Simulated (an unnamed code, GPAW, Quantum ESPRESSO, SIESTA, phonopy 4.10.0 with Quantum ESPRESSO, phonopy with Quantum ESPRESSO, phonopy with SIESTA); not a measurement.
## Sr3Hf (Pm-3m): zone-centre modes from displaced atoms

Aim: the zone-centre modes of Sr3Hf (Pm-3m) from the forces on displaced atoms, in more than one program.

Main program and level: Quantum ESPRESSO 7.5; DFT LDA, plane waves, GBRV ultrasoft pseudopotentials (first level).

The structure was built from a prototype and need not be the compound's stable phase.

## 1. The structure

Symmetry: Pm-3m, No. 221, cubic system. Conventional cell: a = 5.644 Å, b = 5.644 Å, c = 5.644 Å, α = 90.00°, β = 90.00°, γ = 90.00°. Nearest to Hf lie 12 Sr at 3.99 Å. Sr has 8 Sr at 3.99 Å and 4 Hf at 3.99 Å nearest. Farther neighbours are not listed.

## 2. A first look

A cheap run with smearing and empty bands tells whether the crystal has a gap, which sets the smearing width and the k meshes later on.

This step: DFT LDA, scalar-relativistic, plane waves, PAW; PAW set soft_1 (unnamed code).

input.yaml

```yaml
crystal:
  lattice:
    - [5.64420792, 0.0, 0.0]
    - [0.0, 5.64420792, 0.0]
    - [0.0, 0.0, 5.64420792]
  atoms:
    - { symbol: Hf, position: [0.0, 0.0, 0.0] }
    - { symbol: Sr, position: [0.0, 0.5, 0.5] }
    - { symbol: Sr, position: [0.5, 0.0, 0.5] }
    - { symbol: Sr, position: [0.5, 0.5, 0.0] }
kpoints:
  mp_grid: { grid: [4, 4, 4] }
hamiltonian:
  xc: lda
  pseudopotentials: { kind: paw, paw: { folder: soft_1 }, xc_functional: pbe }
scf:
  occupations: { method: gaussian, width: 0.1 }
output:
  forces: true
  stress: true
  eigenvalues: true
```

The run is started by

```console
$ dft run input.yaml --threads 4 --pin off --max-ram 9216MiB --backend cpu --events-out ev --progress --plain --runs-dir out
```

Numbers of over 12 decimals in the logs are rounded to 6 here.

The log of the run:

```text
Engine: dft, aarch64-unknown-linux-gnu
Pseudopotentials: kind: paw
Pseudopotential: Hf, paw, valence charge 26, recommended cutoff 420 eV (normal), soft_1/Hf.paw
Pseudopotential: Sr, paw, valence charge 10, recommended cutoff 420 eV (normal), soft_1/Sr.paw
Functional definition: SPW92
  exchange = slater_x
  correlation = pw_c
Crystal: 4 atoms, lattice volume = 179.808 Å³
Basis set: ecut = 420 eV, 3431 PW (Γ)
Bands: 34, of which v1, the nominal top of the filled ones, is band 28 counted from 1 (27 counted from 0)
Symmetry: 48 space group operations
Space group: Pm-3m (ITA 221), of the structure as read, at distance tolerance 5.6e-5 Å
k-points: 10 of 64
Non-local potential: Hf, projectors of the file, l = 0: 3, l = 1: 2, l = 2: 2, l = 3: 3
Non-local potential: Sr, projectors of the file, l = 0: 3, l = 1: 2, l = 2: 2
PAW form: soft (Blöchl's): semilocal exchange-correlation on the pseudo side does not see the compensation charge
[...]
Σ components = -25807.526045   (vs F -25807.526045, Δ=0.00e0)
--- Forces (eV/Å), atoms counted from 1 ---
  atom   1  Hf    -0.00000000     0.00000000    -0.00000000
  atom   2  Sr    -0.00000000     0.00000000    -0.00000000
  atom   3  Sr    -0.00000000     0.00000000     0.00000000
  atom   4  Sr    -0.00000000     0.00000000    -0.00000000
  max |Σ_I F_I| component: 1.31e-29 eV/Å
--- Stress (GPa, compression-positive) ---
       -3.561097       0.000000       0.000000
        0.000000      -3.561097       0.000000
        0.000000       0.000000      -3.561097
  P = ⅓ Tr σ = -3.5611 GPa (-35.611 kbar)
--- Band table (eV; the first three rows and the last of 10) ---
  k-point 0: bands = [... 24 lower, 5.3500, 5.6064, 5.6064, 6.3421, 6.3421, 6.3421, 7.9643, 7.9643, ... 2 higher]
  k-point 1: bands = [... 24 lower, 5.0591, 5.8545, 5.8663, 6.4804, 6.4804, 6.4985, 7.5333, 7.6180, ... 2 higher]
  k-point 2: bands = [... 24 lower, 4.1704, 6.1943, 6.5461, 6.7228, 6.7287, 6.7287, 7.2141, 7.2141, ... 2 higher]
  k-point 9: bands = [... 24 lower, 5.3050, 5.3050, 5.3050, 6.8309, 6.8309, 6.8309, 7.1358, 7.3907, ... 2 higher]
[key lines of the parts left out:]
SCF converged after 11 iterations
Free energy (F): -25807.526045 eV
Fermi energy:    6.557871 eV
```

It took 1.4 s on 4 threads of Arm Neoverse V2, shared host; peak memory 0.45 GiB; 4.6 s of CPU time.

Numbers from this step:

```yaml
pressure: -3.561 GPa
volume_per_atom: 44.95 Å³
gap_on_the_k_mesh: 0 eV
```

No gap opens on this mesh, so smearing is kept; the start stands at -3.6 GPa.

## 3. The level's own cell, Quantum ESPRESSO LDA

A level has its own equilibrium cell, which is sought here; levels that aren't relaxed below take the first one's cell. Plane waves with GBRV ultrasoft potentials: the basis doesn't move with the atoms and converges with the cutoff.

This step: DFT LDA, plane waves, GBRV ultrasoft pseudopotentials (Quantum ESPRESSO 7.5).

relax.py

```python
import os
import numpy as np
from ase.io import read, write
from ase.calculators.espresso import Espresso, EspressoProfile
from ase.constraints import FixSymmetry
from ase.optimize import BFGS
from ase.filters import FrechetCellFilter

def calculator(label):
    return Espresso(profile=EspressoProfile(command='mpirun -n 4 pw.x -nk 4', pseudo_dir=os.path.abspath('pseudo')), directory=label,
                    pseudopotentials={'Hf': 'Hf.upf', 'Sr': 'Sr.upf'}, kpts=(8, 8, 8),
                    input_data=dict(ecutwfc=54.0, ecutrho=324.0, occupations='smearing', smearing='fd', degauss=0.00735, conv_thr=1e-10,
                                    mixing_beta=0.7, electron_maxstep=200, tprnfor=True, tstress=True, disk_io='none'))

atoms = read('POSCAR')
atoms.set_constraint(FixSymmetry(atoms, symprec=1e-3))
atoms.calc = calculator('relax')
opt = BFGS(FrechetCellFilter(atoms), trajectory='relax.traj')
if not opt.run(fmax=0.002, steps=80):
    raise RuntimeError('relaxation not converged')
print('cell', atoms.cell.cellpar().round(4), 'volume per atom', round(atoms.get_volume() / len(atoms), 4))
```

POSCAR

```
Hf Sr
 1.0000000000000000
     5.6442079200000004    0.0000000000000000    0.0000000000000000
     0.0000000000000000    5.6442079200000004    0.0000000000000000
     0.0000000000000000    0.0000000000000000    5.6442079200000004
 Hf  Sr 
   1   3
Direct
  0.0000000000000000  0.0000000000000000  0.0000000000000000
  0.0000000000000000  0.5000000000000000  0.5000000000000000
  0.5000000000000000  0.0000000000000000  0.5000000000000000
  0.5000000000000000  0.5000000000000000  0.0000000000000000
```

The run is started by

```console
$ python relax.py
```

The log of the run:

```text
[clock times left out]
Step          Energy          fmax
BFGS:    0    -5020.481930        0.970081
BFGS:    1    -5020.521382        0.931295
BFGS:    2    -5020.894942        0.295492
BFGS:    3    -5020.928944        0.051610
BFGS:    4    -5020.929997        0.002120
BFGS:    5    -5020.929998        0.000033
cell [ 5.2448  5.2448  5.2448 90.     90.     90.    ] volume per atom 36.0694
```

Step by step:

```csv
step,energy less that of the first step (eV),volume (Å³)
1,0.0000,179.81
2,-0.0395,177.95
3,-0.4130,153.16
4,-0.4470,142.85
5,-0.4481,144.34
6,-0.4481,144.28
```

```csv
"conventional cell, symmetrised",before,after,change
a (Å),5.644,5.245,-7.1 %
b (Å),5.644,5.245,-7.1 %
c (Å),5.644,5.245,-7.1 %
volume (Å³/atom),44.95,36.07,-19.8 %
```

The relaxed structure:

```
CELL_PARAMETERS angstrom
5.24485 0.00000 0.00000
0.00000 5.24485 0.00000
0.00000 0.00000 5.24485
ATOMIC_POSITIONS crystal
Hf 0.00000 0.00000 0.00000
Sr 0.00000 0.50000 0.50000
Sr 0.50000 0.00000 0.50000
Sr 0.50000 0.50000 0.00000
```

Numbers from this step:

```yaml
volume_per_atom: 36.07 Å³
```

The cutoff is raised for this step, since the stress converges more slowly than the forces and a low one would shrink the cell.

## 4. Forces on displaced atoms, Quantum ESPRESSO LDA (own cell)

At the zone centre all cells move alike, so single atoms of the unit cell are moved, by 0.02 Å along the few directions that symmetry leaves unlike.

forces.py

```python
import os
import numpy as np
from ase.io import read, write
from ase.calculators.espresso import Espresso, EspressoProfile
from glob import glob

def calculator(label):
    return Espresso(profile=EspressoProfile(command='mpirun -n 4 pw.x -nk 4', pseudo_dir=os.path.abspath('pseudo')), directory=label,
                    pseudopotentials={'Hf': 'Hf.upf', 'Sr': 'Sr.upf'}, kpts=(8, 8, 8),
                    input_data=dict(ecutwfc=40.0, ecutrho=240.0, occupations='smearing', smearing='fd', degauss=0.00735, conv_thr=1e-10,
                                    mixing_beta=0.7, electron_maxstep=200, tprnfor=True, tstress=False, disk_io='none'))

forces = []
for name in sorted(glob('POSCAR-*')):
    atoms = read(name, format='vasp')
    atoms.calc = calculator(name.replace('POSCAR', 'disp'))
    forces.append(atoms.get_forces())
    print(name, 'energy', round(atoms.get_potential_energy(), 6), 'eV  largest force', round(float(abs(forces[-1]).max()), 5), 'eV/A', flush=True)
np.save('forces.npy', np.array(forces))
```

POSCAR

```
Hf Sr
 1.0000000000000000
     5.2448488000000024    0.0000000000000000    0.0000000000000000
     0.0000000000000000    5.2448488000000024    0.0000000000000000
     0.0000000000000000    0.0000000000000000    5.2448488000000024
 Hf  Sr 
   1   3
Direct
  0.0000000000000000  0.0000000000000000  0.0000000000000000
  0.0000000000000000  0.4999999999999999  0.4999999999999999
  0.4999999999999999  0.0000000000000000  0.4999999999999999
  0.4999999999999999  0.4999999999999999  0.0000000000000000
```

displace.py

```python
import phonopy
from phonopy.interface.calculator import read_crystal_structure, write_supercells_with_displacements

cell, info = read_crystal_structure('POSCAR', interface_mode='vasp')
ph = phonopy.Phonopy(cell, supercell_matrix=[1, 1, 1], primitive_matrix='P')
ph.generate_displacements(distance=0.02)
write_supercells_with_displacements('vasp', ph.supercell, ph.supercells_with_displacements)
ph.save('phonopy_disp.yaml')
print(len(ph.supercells_with_displacements), 'displaced supercells of', len(ph.supercell), 'atoms')
```

The run is started by

```console
$ python displace.py
$ python forces.py
```

The log of the run:

```text
POSCAR-001 energy -5020.908038 eV  largest force 0.0522 eV/A
POSCAR-002 energy -5020.908036 eV  largest force 0.05369 eV/A
```

Hardware: 4 MPI ranks.

The largest force component is 0.054 eV/Å. The forces are taken at 40 Ry, well under the cutoff of the relaxation, so they carry a larger basis error.

## 5. From forces to phonons, Quantum ESPRESSO LDA (own cell)

Forces over shifts give the constants, symmetry fills in the rest, and the drift of the forces is removed so that the acoustic modes vanish at Γ.

phonons.py

```python
import numpy as np
import phonopy

ph = phonopy.load('phonopy_disp.yaml', produce_fc=False, is_nac=False)
f = np.load('forces.npy')
ph.forces = f - f.mean(axis=1, keepdims=True)
ph.produce_force_constants()
ph.symmetrize_force_constants()
ph.run_qpoints([[0, 0, 0]])
print('THz', np.round(ph.qpoints.frequencies[0], 3))
ph.set_irreps([0, 0, 0], degeneracy_tolerance=0.05)
ph.show_irreps()
```

The run is started by

```console
$ python phonons.py
```

The log of the run:

```text
THz [-0.    -0.     0.     2.403  2.403  2.403  2.747  2.747  2.747  4.032
  4.032  4.032]

-------------------------------
  Irreducible representations
-------------------------------
q-point: [0. 0. 0.]
Point group: m-3m
Point group at q-point: m-3m

Original rotation matrices:

     1         2         3         4         5         6
 --------  --------  --------  --------  --------  --------
  1  0  0  -1  0  0   0 -1  0   0  1  0  -1  0  0   1  0  0
  0  1  0   0 -1  0   1  0  0  -1  0  0   0 -1  0   0  1  0
  0  0  1   0  0 -1   0  0  1   0  0 -1   0  0  1   0  0 -1

     7         8         9        10        11        12
 --------  --------  --------  --------  --------  --------
  0  1  0   0 -1  0   1  0  0  -1  0  0   0 -1  0   0  1  0
 -1  0  0   1  0  0   0 -1  0   0  1  0  -1  0  0   1  0  0
  0  0  1   0  0 -1   0  0 -1   0  0  1   0  0 -1   0  0  1

    13        14        15        16        17        18
 --------  --------  --------  --------  --------  --------
 -1  0  0   1  0  0   0  1  0   0 -1  0   0  0  1   0  0 -1
  0  1  0   0 -1  0   1  0  0  -1  0  0   1  0  0  -1  0  0
  0  0 -1   0  0  1   0  0 -1   0  0  1   0  1  0   0 -1  0

    19        20        21        22        23        24
 --------  --------  --------  --------  --------  --------
  0  0  1   0  0 -1   0  0  1   0  0 -1   0  0  1   0  0 -1
  0 -1  0   0  1  0  -1  0  0   1  0  0   0  1  0   0 -1  0
  1  0  0  -1  0  0   0 -1  0   0  1  0  -1  0  0   1  0  0

    25        26        27        28        29        30
 --------  --------  --------  --------  --------  --------
  0  0 -1   0  0  1   0  0 -1   0  0  1   0  0 -1   0  0  1
  1  0  0  -1  0  0   0 -1  0   0  1  0  -1  0  0   1  0  0
  0 -1  0   0  1  0  -1  0  0   1  0  0   0  1  0   0 -1  0

    31        32        33        34        35        36
 --------  --------  --------  --------  --------  --------
  0  0 -1   0  0  1   0  1  0   0 -1  0   1  0  0  -1  0  0
[...]
37        38        39        40        41        42
 --------  --------  --------  --------  --------  --------
[...]
43        44        45        46        47        48
 --------  --------  --------  --------  --------  --------
[...]
Transformation matrix:

 1.000  0.000  0.000
 0.000  1.000  0.000
 0.000  0.000  1.000

Rotation matrices after transformation matrix:

     E         i        C4        S4       C4^2       sgh
 --------  --------  --------  --------  --------  --------
[...]
C4        S4       C4^2       sgh       C2        sgd
 --------  --------  --------  --------  --------  --------
[...]
C4^2       sgh       C2        sgd       C3        S6
 --------  --------  --------  --------  --------  --------
[...]
C2        sgd       C3        S6        C4        S4
 --------  --------  --------  --------  --------  --------
[...]
C3        S6        C2        sgd       C3        S6
 --------  --------  --------  --------  --------  --------
[...]
C4        S4        C3        S6        C4        S4
 --------  --------  --------  --------  --------  --------
[...]
0  1  0   0 -1  0   0  0  1   0  0 -1   0  0  1   0  0 -1
  1  0  0  -1  0  0   1  0  0  -1  0  0   0 -1  0   0  1  0

    C3        S6        C2        sgd       C3        S6
 --------  --------  --------  --------  --------  --------
  0 -1  0   0  1  0  -1  0  0   1  0  0   0 -1  0   0  1  0
  0  0  1   0  0 -1   0  0  1   0  0 -1   0  0 -1   0  0  1
 -1  0  0   1  0  0   0  1  0   0 -1  0   1  0  0  -1  0  0

    C2        sgd       C3        S6        C4        S4
 --------  --------  --------  --------  --------  --------
 -1  0  0   1  0  0   0  1  0   0 -1  0   1  0  0  -1  0  0
  0  0 -1   0  0  1   0  0 -1   0  0  1   0  0 -1   0  0  1
  0 -1  0   0  1  0  -1  0  0   1  0  0   0  1  0   0 -1  0

Character table:

  1 (  -0.000): T1u
    ( 3,   0.0) ( 3, 180.0) ( 1,   0.0) ( 1, 180.0) ( 1, 180.0) ( 1,   0.0)
    ( 1,   0.0) ( 1, 180.0) ( 1, 180.0) ( 1,   0.0) ( 1, 180.0) ( 1,   0.0)
    ( 1, 180.0) ( 1,   0.0) ( 1, 180.0) ( 1,   0.0) ( 0,   0.0) ( 0,   0.0)
    ( 1, 180.0) ( 1,   0.0) ( 0,   0.0) ( 0,   0.0) ( 1,   0.0) ( 1, 180.0)
    ( 0,   0.0) ( 0,   0.0) ( 1, 180.0) ( 1,   0.0) ( 0,   0.0) ( 0,   0.0)
    ( 1,   0.0) ( 1, 180.0) ( 0,   0.0) ( 0,   0.0) ( 1,   0.0) ( 1, 180.0)
    ( 0,   0.0) ( 0,   0.0) ( 1, 180.0) ( 1,   0.0) ( 0,   0.0) ( 0,   0.0)
    ( 1, 180.0) ( 1,   0.0) ( 0,   0.0) ( 0,   0.0) ( 1,   0.0) ( 1, 180.0)

  4 (   2.403): T1u
    ( 3,   0.0) ( 3, 180.0) ( 1,   0.0) ( 1, 180.0) ( 1, 180.0) ( 1,   0.0)
    ( 1,   0.0) ( 1, 180.0) ( 1, 180.0) ( 1,   0.0) ( 1, 180.0) ( 1,   0.0)
    ( 1, 180.0) ( 1,   0.0) ( 1, 180.0) ( 1,   0.0) ( 0,   0.0) ( 0,   0.0)
    ( 1, 180.0) ( 1,   0.0) ( 0,   0.0) ( 0,   0.0) ( 1,   0.0) ( 1, 180.0)
    ( 0,   0.0) ( 0,   0.0) ( 1, 180.0) ( 1,   0.0) ( 0,   0.0) ( 0,   0.0)
    ( 1,   0.0) ( 1, 180.0) ( 0,   0.0) ( 0,   0.0) ( 1,   0.0) ( 1, 180.0)
    ( 0,   0.0) ( 0,   0.0) ( 1, 180.0) ( 1,   0.0) ( 0,   0.0) ( 0,   0.0)
    ( 1, 180.0) ( 1,   0.0) ( 0,   0.0) ( 0,   0.0) ( 1,   0.0) ( 1, 180.0)

  7 (   2.747): T2u
[...]
10 (   4.032): T1u
    ( 3,   0.0) ( 3, 180.0) ( 1,   0.0) ( 1, 180.0) ( 1, 180.0) ( 1,   0.0)
    ( 1,   0.0) ( 1, 180.0) ( 1, 180.0) ( 1,   0.0) ( 1, 180.0) ( 1,   0.0)
    ( 1, 180.0) ( 1,   0.0) ( 1, 180.0) ( 1,   0.0) ( 0,   0.0) ( 0,   0.0)
    ( 1, 180.0) ( 1,   0.0) ( 0,   0.0) ( 0,   0.0) ( 1,   0.0) ( 1, 180.0)
    ( 0,   0.0) ( 0,   0.0) ( 1, 180.0) ( 1,   0.0) ( 0,   0.0) ( 0,   0.0)
    ( 1,   0.0) ( 1, 180.0) ( 0,   0.0) ( 0,   0.0) ( 1,   0.0) ( 1, 180.0)
    ( 0,   0.0) ( 0,   0.0) ( 1, 180.0) ( 1,   0.0) ( 0,   0.0) ( 0,   0.0)
    ( 1, 180.0) ( 1,   0.0) ( 0,   0.0) ( 0,   0.0) ( 1,   0.0) ( 1, 180.0)
```

Worked out from the results:

```yaml
highest_optical_zone_centre_mode_no_lo_to_term: 134.5 cm⁻¹
lowest_optical_zone_centre_mode: 80.15 cm⁻¹
```

No LO-TO term; unit eigenvectors of the mass-weighted matrix. Modes at Γ, with each element's share of the kinetic energy:

```csv
mode,frequency (cm⁻¹),symmetry,Hf %,Sr %
1,0.0,T1u,40,60
2,0.0,T1u,40,60
3,0.0,T1u,40,60
4,80.2,T1u,58,42
5,80.2,T1u,58,42
6,80.2,T1u,58,42
7,91.6,T2u,0,100
8,91.6,T2u,0,100
9,91.6,T2u,0,100
10,134.5,T1u,1,99
11,134.5,T1u,1,99
12,134.5,T1u,1,99
```

Displacements in mode 6 (80.2 cm⁻¹), the largest set to 1:
```
Hf1  1.00  0.00  0.00
Sr2 -0.90  0.00  0.00
Sr3 -0.57  0.00  0.00
Sr4 -0.57  0.00  0.00
```

Displacements in mode 9 (91.6 cm⁻¹), the largest set to 1:
```
Hf1  0.00  0.00  0.00
Sr2  0.00 -0.13 -1.00
Sr3  0.06  0.00  1.00
Sr4 -0.06  0.13  0.00
```

The lowest optical mode at Γ lies at 80 cm⁻¹.

## 6. The level's own cell, SIESTA LDA DZP

A level has its own equilibrium cell, which is sought here; levels that aren't relaxed below take the first one's cell. Strictly confined atomic orbitals (DZP) keep the basis small; forces then carry an error of the basis and a ripple from the real-space grid.

This step: DFT LDA, numerical atomic orbitals (DZP), PseudoDojo norm-conserving pseudopotentials converted to PSML (SIESTA 5.4.2).

relax.py

```python
import os
import numpy as np
from ase.io import read, write
from ase.units import Rydberg
from ase.calculators.siesta import Siesta
from ase.calculators.siesta.parameters import Species
from ase.constraints import FixSymmetry
from ase.optimize import BFGS
from ase.filters import FrechetCellFilter

def calculator(label):
    return Siesta(label='siesta', directory=label, command='mpirun -n 4 siesta < PREFIX.fdf > PREFIX.out', xc='PW92', basis_set='DZP',
                  energy_shift=0.01 * Rydberg, mesh_cutoff=800 * Rydberg, spin='non-polarized', pseudo_path=os.path.abspath('pseudo'), symlink_pseudos=True,
                  species=[Species(symbol=e, basis_set='DZP', pseudopotential=e + '.psml') for e in ['Hf', 'Sr']],
                  fdf_arguments={'kgrid.MonkhorstPack': ['8 0 0 0.0', '0 8 0 0.0', '0 0 8 0.0'], 'SCF.DM.Tolerance': 1e-6, 'MaxSCFIterations': 200, 'SCF.MustConverge': True,
                                 'ElectronicTemperature': '0.1 eV', 'SCF.Mixer.Weight': 0.2, 'SCF.Mixer.History': 8, 'Diag.ParallelOverK': True,
                                 'Grid.CellSampling': ['0.5 0.5 0.0', '0.5 0.0 0.5', '0.0 0.5 0.5']})

atoms = read('POSCAR')
atoms.set_constraint(FixSymmetry(atoms, symprec=1e-3))
atoms.calc = calculator('relax')
opt = BFGS(FrechetCellFilter(atoms), trajectory='relax.traj')
if not opt.run(fmax=0.002, steps=80):
    raise RuntimeError('relaxation not converged')
print('cell', atoms.cell.cellpar().round(4), 'volume per atom', round(atoms.get_volume() / len(atoms), 4))
```

POSCAR is that of step 4.

The run is started by

```console
$ python relax.py
```

The log of the run:

```text
[clock times left out]
Step          Energy          fmax
BFGS:    0    -4323.777390        2.205125
BFGS:    1    -4323.975978        1.998735
BFGS:    2    -4324.781088        0.706397
BFGS:    3    -4324.908181        0.084419
BFGS:    4    -4324.910101        0.004925
BFGS:    5    -4324.910108        0.000221
cell [ 5.7339  5.7339  5.7339 90.     90.     90.    ] volume per atom 47.1286
```

Relaxation path:

```csv
step,energy less that of the first step (eV),volume (Å³)
1,0.0000,144.28
2,-0.1986,147.73
3,-1.0037,171.63
4,-1.1308,186.30
5,-1.1327,188.38
6,-1.1327,188.51
```

```csv
"conventional cell, symmetrised",before,after,change
a (Å),5.245,5.734,+9.3 %
b (Å),5.245,5.734,+9.3 %
c (Å),5.245,5.734,+9.3 %
volume (Å³/atom),36.07,47.13,+30.7 %
```

Final coordinates:

```cif
data_structure
_symmetry_space_group_name_H-M 'P 1'
_symmetry_Int_Tables_number 1
_cell_length_a 5.7339
_cell_length_b 5.7339
_cell_length_c 5.7339
_cell_angle_alpha 90.000
_cell_angle_beta 90.000
_cell_angle_gamma 90.000
_cell_volume 188.51
loop_
_atom_site_label
_atom_site_type_symbol
_atom_site_fract_x
_atom_site_fract_y
_atom_site_fract_z
_atom_site_occupancy
Hf1 Hf 0.00000 0.00000 0.00000 1
Sr2 Sr 0.00000 0.50000 0.50000 1
Sr3 Sr 0.50000 0.00000 0.50000 1
Sr4 Sr 0.50000 0.50000 0.00000 1
```

Numbers from this step:

- volume per atom: 47.13 Å³

Its volume is 30.7 % above that of the first level, more than one functional should allow: the basis or the potentials of one of the two are at fault.

[end of part 1 of 2]

[Host names and launcher messages were left out of these logs when they were recorded.]

[Logs are printed without paths, hosts, clocks, repeated set-up lines and the standing remarks that a program may print on its own settings, such as how far it seeks lower states.]

[Hosts, paths, dates, database ids (printed as entryN), source tags and the programs' standing remarks are cut or masked in the printed files.]
